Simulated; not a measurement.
# Simulated STM of Cr(100)-p(2x2)-Bi surface alloy, part 4 of 4

Aim: Tersoff-Hamann images and vacuum spectra of Cr(100)-p(2x2)-Bi surface alloy.

Plane-wave DFT, PBE, built-in PAW (the session's first sound run).

So far, work function, upper face (eV): step 2 (relaxation) 3.77; step 3 (images and spectra) 3.76.

### Step 5. A changed input: hamiltonian.xc = "lda"

This step: plane-wave DFT, PBE, built-in PAW; Tersoff-Hamann images, but for the change named below.

Another changed input: it repeats the earlier run that gave the images with hamiltonian.xc from pbe to lda; its output block differs too.

input.yaml reads:

```yaml
crystal:
  lattice:
    - [5.76, 0.0, 0.0]
    - [0.0, 5.76, 0.0]
    - [0.0, 0.0, 23.204]
  atoms:
    - { symbol: Cr, position: [0.0, 0.0, 0.3663161524], spin: 2.0 }
    - { symbol: Cr, position: [0.0, 0.5, 0.3663161524], spin: 2.0 }
    - { symbol: Cr, position: [0.5, 0.0, 0.3663161524], spin: 2.0 }
    - { symbol: Cr, position: [0.5, 0.5, 0.3663161524], spin: 2.0 }
    - { symbol: Cr, position: [0.25, 0.25, 0.4283744182], spin: -2.0 }
    - { symbol: Cr, position: [0.25, 0.75, 0.4283744182], spin: -2.0 }
    - { symbol: Cr, position: [0.75, 0.25, 0.4283744182], spin: -2.0 }
    - { symbol: Cr, position: [0.75, 0.75, 0.4283744182], spin: -2.0 }
    - { symbol: Cr, position: [0.0, 0.0, 0.4906432641], spin: 2.0 }
    - { symbol: Cr, position: [0.0, 0.5, 0.4901526014], spin: 2.0 }
    - { symbol: Cr, position: [0.5, 0.0, 0.4901526014], spin: 2.0 }
    - { symbol: Cr, position: [0.5, 0.5, 0.491682958], spin: 2.0 }
    - { symbol: Cr, position: [0.2503234832, 0.2503234832, 0.5536121956], spin: -2.0 }
    - { symbol: Cr, position: [0.2503234832, 0.7496765168, 0.5536121956], spin: -2.0 }
    - { symbol: Cr, position: [0.7496765168, 0.2503234832, 0.5536121956], spin: -2.0 }
    - { symbol: Cr, position: [0.7496765168, 0.7496765168, 0.5536121956], spin: -2.0 }
    - { symbol: Cr, position: [0.0, 0.0, 0.6118325454], spin: 2.0 }
    - { symbol: Cr, position: [0.0, 0.5, 0.6113978065], spin: 2.0 }
    - { symbol: Cr, position: [0.5, 0.0, 0.6113978065], spin: 2.0 }
    - { symbol: Bi, position: [0.5, 0.5, 0.6471102766] }
magnetization:
  spin_polarized: true
kpoints:
  mp_grid: { grid: [10, 10, 1] }
hamiltonian:
  xc: lda
scf:
  occupations: { method: fermi_dirac, width: 0.05 }
  convergence: { dr2_threshold: 1.0e-09 }
  n_extra_bands: 38
efield:
  axis: 3
  dipole_correction: true
  ramp_position: 0.97
  ramp_width: 0.06
output:
  band_densities: [{ e_range: [-1.0, 0] }, { e_range: [0, 1.0] }]
  write_potential: true
  write_density: true
  volumetric_format: npy
```

Command:

```bash
$ dft run input.yaml --threads 4 --pin off --max-ram 12288MiB --backend cpu --events-out ev --progress --plain --runs-dir out
```

Numbers of over 12 decimals in the logs are rounded to 6 here.

The log of the run:

```text
[...]
Crystal: 20 atoms, lattice volume = 769.853 Å³
Basis set: ecut = 420 eV, 15129 PW (Γ)
Bands: 179, of which v1, the nominal top of the filled ones, is band 141 counted from 1 (140 counted from 0)
Symmetry: 8 space group operations
k-points: 21 of 100
[...]
Starting moments: Σ|m| = 38 μB on 19 of 20 sites
[...]
SCF iter   1: F=—  HF=-75256.223883 eV  |F-HF|=—  |Δ(HF+E_count)|=         —  Δρ=7.74e-2 (↑7.74e-2 ↓7.63e-2)  dr2=1.49e2  dr2_m=1.56e1  M=6.733 μB ∫|m|=16.552 μB  β_m=1.00  ethr=3.10e-3  p=-0.000 e·Å  D=-1.29e-6 V/Å  ΔV_dip=0.00 eV  dr2_dipole=1.80e-1  V_vac-E_F(+/−)=6.52/6.52 eV  ⟨swp⟩=9.5  Hψ=37220  notcnv=0
[...]
SCF iter  19: F=-75207.934760 eV  HF=-75207.934760 eV  |F-HF|=2.47e-10  |Δ(HF+E_count)|=   3.68e-6  Δρ=4.63e-8 (↑2.82e-8 ↓4.63e-8)  dr2=1.58e-10  dr2_m=2.59e-12  M=11.931 μB ∫|m|=31.977 μB  ethr=1.00e-12  p=-0.007 e·Å  D=-1.59e-3 V/Å  ΔV_dip=0.04 eV  dr2_dipole=6.04e-11  V_vac-E_F(+/−)=4.04/4.01 eV  ⟨swp⟩=2.1  Hψ=22214  notcnv=0
SCF 1 converged in 19 iterations: F = -75207.934760 eV  dr2 = 1.58e-10
[...]
SCF converged after 19 iterations
Magnetization: 11.9314 μB (146.4657 up, 134.5343 down)
Absolute magnetization: 31.9782 μB (∫|ρ↑−ρ↓|, with the PAW one-centre terms)
[...]
Per-site moments (μB) at R_I (Å): [(2.330976, 1.028838), (2.370701, 1.028838), (2.370701, 1.028838), (2.352185, 1.028838), (-1.195111, 1.027293), (-1.195111, 1.027293), (-1.195111, 1.027293), (-1.195111, 1.027293), (0.814721, 1.030003), (0.953780, 1.027293), (0.953780, 1.027293), (0.916938, 1.027238), (-1.096816, 1.005782), (-1.096816, 1.005782), (-1.096816, 1.005782), (-1.096816, 1.005782), (2.229364, 1.008981), (1.895008, 1.005782), (1.895008, 1.005782), (-0.00689775, 1.226682)]
Free energy (F): -75207.934760 eV
[...]
Internal energy: -75207.812796 eV  (E = F + TS)
E sigma→0 (E₀):  -75207.873778 eV
Entropy (-TS):   -0.121964 eV (-6.098 meV/atom)
Fermi energy:    3.311541 eV
Dipole field:    D = -0.001581 V/Å  (p = -0.006727 e·Å, saw-weighted, corrected)
Work function:   Φ+ = 4.0430 eV   Φ− = 4.0063 eV
[...]
--- Band table (eV; the first three rows and the last of 42) ---
  k-point 0 ↑: bands = [... 137 lower, 2.6384, 2.9124, 3.0436, 3.0436, 3.2086, 3.2688, 3.2892, 3.2892, ... 34 higher]
  k-point 1 ↑: bands = [... 137 lower, 2.7245, 2.9593, 2.9790, 3.0650, 3.1884, 3.2740, 3.2754, 3.3315, ... 34 higher]
  k-point 2 ↑: bands = [... 137 lower, 2.7902, 2.8141, 2.9823, 3.0070, 3.1075, 3.2307, 3.2337, 3.2593, ... 34 higher]
  k-point 20 ↓: bands = [... 137 lower, 4.0043, 4.0183, 4.0183, 4.0743, 4.0743, 4.1039, 4.1952, 4.2089, ... 34 higher]
--- Band densities, each state counted as filled ---
  window                                       electrons  max residual (eV)  cut levels
  e_range: [-1, 0]                  14.310000 + 9.520000             2.2e-6           0
  e_range: [0, 1]                  14.060000 + 14.740000             4.6e-4           0
```

It took 6.9 min on 4 threads of Intel Xeon Platinum 8375C at 2.90GHz (Ice Lake), shared host; peak memory 6.8 GiB.

This step gave:

```yaml
energy_at_zero_smearing: -75207.8738 eV
total_moment: 11.93 μB
work_function_upper_face: 4.043 eV
work_function_lower_face: 4.006 eV
dipole_along_the_normal: -0.006727 e·Å
decay_constant_at_minus_1_v: 1.149 Å⁻¹
decay_constant_at_plus_1_v: 1.010 Å⁻¹
step_between_the_vacuum_levels: 0.03669 eV
```

Tip height over the top atom over a1 and a2. Constant current at the density 4.884e-04 e/Å^3, sample bias -1 V.

Ten even steps from '_' (2.32 Å) to '@' (2.83 Å):
```
____________....::::::::::....__________
____________....::::::::::....__________
____________..::::------::::..__________
__________....::----==----::....________
________....::--==++++++==--::....______
..........::--==++******++==--::........
......::::--==**####%%####**==--::::....
::::::::--==++##%%%%@@%%%%##++==--::::::
::::::----++**##%%@@@@@@%%##**++----::::
::::::--==++**%%@@@@@@@@@@%%**++==--::::
::::::----++**##%%@@@@@@%%##**++----::::
::::::::--==++##%%%%@@%%%%##++==--::::::
......::::--==**####%%####**==--::::....
..........::--==++******++==--::........
________....::--==++++++==--::....______
__________....::----==----::....________
____________..::::------::::..__________
____________....::::::::::....__________
____________....::::::::::....__________
____________....::::::::::....__________
```
Columns: a1 from 0 to 0.95; rows upwards: a2 from 0 to 0.95.

Tip height over the top atom over a1 and a2. Constant current at the density 5.428e-04 e/Å^3, sample bias -1 V, tip polarisation 0.4 along the up spin.

Values in Å, 12 rows by 16 columns, each cell a mean:
```
2.35 2.35 2.35 2.36 2.39 2.43 2.47 2.50 2.51 2.49 2.46 2.42 2.38 2.36 2.35 2.35
2.36 2.35 2.35 2.36 2.39 2.43 2.48 2.51 2.52 2.50 2.47 2.43 2.38 2.36 2.35 2.35
2.38 2.38 2.38 2.38 2.42 2.46 2.51 2.55 2.56 2.54 2.50 2.45 2.40 2.38 2.38 2.38
2.43 2.43 2.43 2.44 2.48 2.54 2.59 2.63 2.64 2.62 2.58 2.53 2.47 2.44 2.43 2.43
2.48 2.48 2.48 2.50 2.55 2.61 2.66 2.70 2.71 2.69 2.65 2.60 2.53 2.50 2.48 2.48
2.50 2.50 2.51 2.53 2.58 2.64 2.70 2.74 2.75 2.73 2.69 2.63 2.57 2.53 2.51 2.50
2.49 2.49 2.50 2.52 2.57 2.62 2.68 2.72 2.73 2.71 2.67 2.61 2.55 2.51 2.50 2.49
2.45 2.45 2.45 2.47 2.51 2.57 2.62 2.66 2.67 2.65 2.61 2.56 2.49 2.46 2.45 2.45
2.40 2.40 2.40 2.41 2.44 2.49 2.54 2.58 2.59 2.58 2.54 2.48 2.43 2.40 2.40 2.40
2.36 2.36 2.36 2.37 2.40 2.44 2.48 2.52 2.53 2.51 2.48 2.43 2.39 2.36 2.36 2.36
2.35 2.35 2.35 2.36 2.39 2.43 2.47 2.50 2.51 2.49 2.46 2.42 2.38 2.36 2.35 2.35
2.35 2.35 2.35 2.36 2.40 2.43 2.47 2.50 2.51 2.49 2.46 2.43 2.39 2.36 2.35 2.35
```
Columns: a1 from 0 to 0.95; rows upwards: a2 from 0 to 0.95.

Tip height over the top atom over a1 and a2. Constant current at the density 1.115e-03 e/Å^3, sample bias +1 V.

Ten even steps from '_' (2.38 Å) to '@' (2.75 Å):
```
----::::::::::::::------::::::::::::::--
::::::::......::::::--::::::......::::::
::::::....____..::::::::::..____....::::
::::....______....::::::....______....::
::::..________..::------::..________..::
::::..______..::--==++==--::..______..::
::::::......::==++******++==::......::::
--::::::..::--++##%%%%%%##++--::..::::::
----::::::--==**%%@@@@@@%%**==--::::::--
------::::--++**%%@@@@@@%%**++--::::----
----::::::--==**%%@@@@@@%%**==--::::::--
--::::::..::--++##%%%%%%##++--::..::::::
::::::......::==++******++==::......::::
::::..______..::--==++==--::..______..::
::::..________..::------::..________..::
::::....______....::::::....______....::
::::::....____..::::::::::..____....::::
::::::::......::::::--::::::......::::::
----::::::::::::::------::::::::::::::--
----::::::::::::----------::::::::::::--
```
Columns: a1 from 0 to 0.95; rows upwards: a2 from 0 to 0.95.

Tip height over the top atom over a1 and a2. Constant current at the density 1.015e-03 e/Å^3, sample bias +1 V, tip polarisation 0.4 along the up spin.

Values in Å, 12 rows by 16 columns, each cell a mean:
```
2.49 2.48 2.46 2.43 2.41 2.42 2.44 2.46 2.47 2.46 2.44 2.42 2.41 2.43 2.46 2.49
2.46 2.45 2.42 2.39 2.37 2.38 2.41 2.44 2.46 2.44 2.41 2.38 2.37 2.39 2.42 2.45
2.43 2.42 2.38 2.35 2.34 2.38 2.44 2.49 2.50 2.48 2.43 2.37 2.34 2.35 2.39 2.42
2.44 2.42 2.39 2.37 2.40 2.48 2.57 2.64 2.66 2.63 2.56 2.47 2.38 2.37 2.40 2.42
2.46 2.45 2.43 2.42 2.49 2.59 2.69 2.76 2.78 2.75 2.68 2.58 2.46 2.42 2.43 2.45
2.48 2.47 2.45 2.46 2.54 2.65 2.76 2.82 2.84 2.81 2.74 2.64 2.51 2.46 2.46 2.47
2.47 2.46 2.44 2.44 2.52 2.63 2.73 2.79 2.82 2.79 2.71 2.61 2.49 2.44 2.44 2.46
2.45 2.43 2.40 2.39 2.44 2.53 2.62 2.69 2.71 2.68 2.61 2.51 2.42 2.39 2.41 2.43
2.43 2.41 2.38 2.35 2.36 2.41 2.49 2.54 2.56 2.54 2.48 2.40 2.35 2.35 2.39 2.42
2.45 2.43 2.40 2.37 2.35 2.37 2.41 2.45 2.46 2.44 2.40 2.37 2.35 2.37 2.41 2.44
2.48 2.47 2.44 2.41 2.40 2.41 2.43 2.45 2.46 2.45 2.43 2.40 2.40 2.42 2.45 2.47
2.51 2.49 2.47 2.44 2.43 2.43 2.45 2.47 2.48 2.47 2.45 2.43 2.43 2.45 2.47 2.50
```
Columns: a1 from 0 to 0.95; rows upwards: a2 from 0 to 0.95.

Site moment by atom:

| atom | site moment (μB) |
| --- | --- |
| Cr1 | 2.33 |
| Cr2 | 2.37 |
| Cr3 | 2.37 |
| Cr4 | 2.35 |
| Cr5 | -1.20 |
| Cr6 | -1.20 |
| Cr7 | -1.20 |
| Cr8 | -1.20 |
| Cr9 | 0.81 |
| Cr10 | 0.95 |
| Cr11 | 0.95 |
| Cr12 | 0.92 |
| Cr13 | -1.10 |
| Cr14 | -1.10 |
| Cr15 | -1.10 |
| Cr16 | -1.10 |
| Cr17 | 2.23 |
| Cr18 | 1.90 |
| Cr19 | 1.90 |
| Bi20 | -0.01 |

| quantity | this run | earlier run | difference |
| --- | --- | --- | --- |
| work function, upper face (eV) | 4.043 | 3.758 | 0.28 |
| work function, lower face (eV) | 4.006 | 3.716 | 0.29 |
| dipole along the normal (e·Å) | -0.006727 | -0.007639 | 9.1e-4 |
| total moment (μB) | 11.93 | 12.32 | -0.39 |
| decay constant at -1 V (Å⁻¹) | 1.149 | 1.101 | 0.048 |
| corrugation at -1 V, setpoint from 2.5 Å (Å) | 0.5075 | 0.5315 | -0.024 |
| corrugation at -1 V, setpoint from 2.5 Å, polarised tip (Å) | 0.4099 | 0.4162 | -0.0063 |
| decay constant at +1 V (Å⁻¹) | 1.010 | 0.9891 | 0.021 |
| corrugation at +1 V, setpoint from 2.5 Å (Å) | 0.3695 | 0.5386 | -0.17 |

What moves beyond 0.01 in its unit (for the dipole 0.5 % and 5e-5 e·Å, for corrugations under 0.1 Å a tenth of their size): work function, lower face (+0.29 eV), work function, upper face (+0.285 eV), total moment (-0.386 μB), dipole along the normal (+0.000912 e·Å) and corrugation at +1 V, setpoint from 2.5 Å (-0.169 Å), among others.

### Step 6. Outcome

```
work function                                                         : 3.76 eV
filled states, sample bias -0.3 V, setpoint the mean density at 2.5 Å : corrugation 0.37 Å, highest over Bi
filled states, sample bias -0.3 V, setpoint the mean density at 4 Å   : corrugation 0.11 Å, highest over Bi
filled states, sample bias -1 V, setpoint the mean density at 2.5 Å   : corrugation 0.53 Å, highest over Bi
filled states, sample bias -1 V, setpoint the mean density at 4 Å     : corrugation 0.25 Å, highest over Bi
filled states, sample bias -2 V, setpoint the mean density at 2.5 Å   : corrugation 0.62 Å, highest over Bi
filled states, sample bias -2 V, setpoint the mean density at 4 Å     : corrugation 0.32 Å, highest over Bi
empty states, sample bias +0.3 V, setpoint the mean density at 2.5 Å  : corrugation 0.95 Å, highest over Bi
empty states, sample bias +0.3 V, setpoint the mean density at 4 Å    : corrugation 0.72 Å, highest over Bi
empty states, sample bias +1 V, setpoint the mean density at 2.5 Å    : corrugation 0.54 Å, highest over Bi
empty states, sample bias +1 V, setpoint the mean density at 4 Å      : corrugation 0.32 Å, highest over Bi
empty states, sample bias +2 V, setpoint the mean density at 2.5 Å    : corrugation 0.54 Å, highest over Bi
empty states, sample bias +2 V, setpoint the mean density at 4 Å      : corrugation 0.41 Å, highest over Bi
```

What this shows: The bright spots lie over Bi in the filled states and over Bi in the empty states, with corrugations from 0.11 to 0.95 Å. Between 3 and 5 Å the density falls as exp(−2κz) with κ from 0.83 to 1.13 Å⁻¹, so the current drops by a factor of 5.3 to 9.6 per ångström. A spin-polarised tip changes the corrugation; over all biases run the largest change is from 0.54 to 0.67 Å. The Tersoff-Hamann model takes an s-wave tip and leaves out forces between tip and sample. Images nearer than 3 Å are at the edge of what it can describe. The in-plane cell was held at the value typed in, not relaxed. The magnetic order is the one reached from the typed start; other orders were not compared. Spin-orbit coupling is left out, which matters for the bands of elements this heavy.

[Logs are printed without paths, hosts, clocks, repeated set-up lines and the standing remarks that a program may print on its own settings, such as how far it seeks lower states.]

[Hosts, paths, dates, database ids (printed as entryN), source tags and the programs' standing remarks are cut or masked in the printed files.]
